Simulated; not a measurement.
# Transmission past a defect: (2,2) C nanotube, B in place of one C, part 2 of 4

Aim: how much does this defect scatter, and at which energies?

DFT PBE, plane waves, PAW; relaxation of a wire's period (the session's first sound run).

So far. Step 2 (Relaxation of atoms and period): The cell's length comes to 2.582 Å with spin left out.

## Step 3: The wire at its relaxed period

This step: DFT PBE, plane waves, PAW; channels and complex bands of a perfect wire.

At the relaxed period the Bloch states of the perfect wire are found at each energy: those that move forward count the open channels, and those that decay describe how a disturbance dies away inside the wire itself. An energy step of 0.05 eV is too coarse for the program's thermal average, and saves time.

Contents of input.yaml:

```yaml
crystal:
  lattice:
    - [9.512, 0.0, 0.0]
    - [0.0, 9.512, 0.0]
    - [0.0, 0.0, 2.5819592371]
  atoms:
    - { symbol: C, position: [0.620405368, 0.586106373, 0.0] }
    - { symbol: C, position: [0.636093403, 0.441334353, 0.0] }
    - { symbol: C, position: [0.413893627, 0.620405368, 0.5] }
    - { symbol: C, position: [0.558665647, 0.636093403, 0.5] }
    - { symbol: C, position: [0.441334353, 0.363906597, 0.5] }
    - { symbol: C, position: [0.586106373, 0.379594632, 0.5] }
    - { symbol: C, position: [0.363906597, 0.558665647, 0.0] }
    - { symbol: C, position: [0.379594632, 0.413893627, 0.0] }
kpoints:
  mp_grid: { grid: [1, 1, 31] }
scf:
  occupations: { method: fermi_dirac, width: 0.05 }
hamiltonian:
  xc: pbe
output:
  transmission:
    e_range: [-1.5, 1.5]
    de: 0.05
    kmesh: [1, 1]
    reduced_basis: true
    leads: [[0, 0]]
basis:
  ecutwfc: "340 eV"
```

Run with:

```bash
$ dft run input.yaml --threads 4 --pin off --max-ram 16384MiB --backend cpu --events-out ev --progress --plain --runs-dir out
```

Numbers of over 12 decimals in the logs are rounded to 6 here.

The program printed:

```text
Warning: basis.ecutwfc = 340 eV is below the records' recommended 420 eV, and the density's cutoff is lower with it unless basis.ecutrho_ratio is high enough to keep the records' density cutoff: compare with a run at a higher cutoff
[...]
Crystal: 8 atoms, lattice volume = 233.611 Å³
Basis set: ecut = 340 eV, 3311 PW (Γ)
Bands: 24, of which v1, the nominal top of the filled ones, is band 16 counted from 1 (15 counted from 0)
Symmetry: 8 space group operations
[...]
k-points: 16 of 31
[...]
SCF iter   1: F=—  HF=-1998.671641 eV  |F-HF|=—  |Δ(HF+E_count)|=         —  Δρ=8.38e-3  dr2=8.82e-2  ethr=1.77e-3  ⟨swp⟩=8.1  Hψ=2424  notcnv=0  defer=2
[...]
SCF iter   7: F=-1998.670449 eV  HF=-1998.670449 eV  |F-HF|=2.08e-9  |Δ(HF+E_count)|=   5.57e-8  Δρ=9.65e-7  dr2=2.98e-9  ethr=2.20e-10  ⟨swp⟩=2.4  Hψ=1252  notcnv=0
SCF 1 converged in 7 iterations: F = -1998.670449 eV  dr2 = 2.98e-9
[...]
transmission: 4 of 4 steps passed
SCF converged after 7 iterations
Free energy (F): -1998.670449 eV
[...]
Internal energy: -1998.643729 eV  (E = F + TS)
E sigma→0 (E₀):  -1998.657089 eV
Entropy (-TS):   -0.026720 eV (-3.340 meV/atom)
Fermi energy:    -0.935039 eV
[...]
--- Band table (eV; the first three rows and the last of 16) ---
  k-point 0: bands = [... 12 lower, -4.7342, -4.5560, -3.5480, -1.2258, -0.2184, 0.8655, 2.1694, 2.1694, ... 4 higher]
  k-point 1: bands = [... 12 lower, -4.7206, -4.5804, -3.6204, -1.1911, -0.2047, 0.8763, 2.1728, 2.1728, ... 4 higher]
  k-point 2: bands = [... 12 lower, -4.6814, -4.6538, -3.8311, -1.1075, -0.1668, 0.9061, 2.1705, 2.1705, ... 4 higher]
  k-point 15: bands = [... 12 lower, -5.1075, -4.6319, -2.7679, -2.7679, -0.9265, -0.9265, 1.6150, 1.6868, ... 4 higher]
--- Transmission ---
  basis      : 641 plane waves across, 4 finite elements along
  points     : 1, standing for a mesh of 1 x 1
  energies   : 61 from -1.500000 to 1.500000 eV about the Fermi level, 0.050000 eV apart; the leads are filled to 0.000000 eV, and channels, transmission and decay are at 0.000000 eV
  crystal 0  : C8, at the sites [0, 0], period 2.5820 Å: whole cells are its period
    offset         : up to 0.0000 Å between an atom of the period and one for which it stands
    channels       : 2.000000e0 a spin
    conductance    : none, the energies end too early or step too widely for 300 K: set another output.transmission.e_range or a lower de, or, where they end at an eighth of basis.ecutwfc, a higher one
```

Elapsed: 1.8 min, on 4 threads of Arm Neoverse V2, shared host; peak memory 3.1 GiB.

In the SCF lines HF is the Harris–Foulkes energy and dr2 the Hartree energy of the density residual, in eV; the loop may stop once dr2 is under the threshold and the program's other checks hold. Hψ counts applications of the Hamiltonian.

Numbers from this step:

```yaml
energy_at_zero_smearing: -1998.6571 eV
channels_at_the_energy_nearest_the_fermi_level_one_spin: 2
band_gap: 0 eV
```

Table of open channels of the lead, one spin by energy, zero at the Fermi level:

| energy (eV) | open channels of the lead, one spin |
| --- | --- |
| -1.50 | 1 |
| -1.35 | 1 |
| -1.20 | 1 |
| -1.05 | 1 |
| -0.95 | 1 |
| -0.80 | 1 |
| -0.65 | 1 |
| -0.50 | 1 |
| -0.35 | 1 |
| -0.20 | 2 |
| -0.05 | 2 |
| 0.00 | 2 |
| 0.05 | 2 |
| 0.20 | 2 |
| 0.35 | 2 |
| 0.50 | 2 |
| 0.65 | 2 |
| 0.80 | 3 |
| 0.95 | 3 |
| 1.05 | 3 |
| 1.20 | 3 |
| 1.35 | 3 |
| 1.50 | 3 |

The slowest values at each energy, most degenerate partners merged, listed up to 1.5 1/Å. The Im kz of the slowest decaying states by energy, zero at the Fermi level:

```
energy (eV)  decay 1 (Å⁻¹)  decay 2 (Å⁻¹)  decay 3 (Å⁻¹)  decay 4 (Å⁻¹)
      -1.50          0.184          0.285          0.306          0.411
      -1.35          0.207          0.296          0.301          0.414
      -1.20          0.220          0.220          0.284          0.314
      -1.05          0.225          0.269          0.327          0.417
      -0.90          0.224          0.251          0.339          0.418
      -0.75          0.216          0.228          0.349          0.419
      -0.60          0.196          0.203          0.359          0.419
      -0.45          0.148          0.183          0.368          0.420
      -0.30          0.153          0.376          0.419          0.419
      -0.15          0.109          0.383          0.419          0.622
       0.00         0.0642          0.390          0.418          0.568
       0.15          0.161          0.396          0.416          0.507
       0.30          0.214          0.401          0.415          0.436
       0.45          0.253          0.349          0.406          0.413
       0.60          0.228          0.286          0.410          0.410
       0.75          0.314          0.407          0.413          0.692
       0.90          0.339          0.404          0.415          0.692
       1.05          0.363          0.400          0.415          0.680
       1.20          0.385          0.396          0.411          0.625
       1.35          0.391          0.400          0.406          0.566
       1.50          0.366          0.385          0.426          0.514
```

At the computed energy nearest the Fermi level there are 2 channels a spin.

(Continued in part 3 of 4.)

[Logs are printed without paths, hosts, clocks, repeated set-up lines and the standing remarks that a program may print on its own settings, such as how far it seeks lower states.]

[Hosts, paths, dates, database ids (printed as entryN), source tags and the programs' standing remarks are cut or masked in the printed files.]
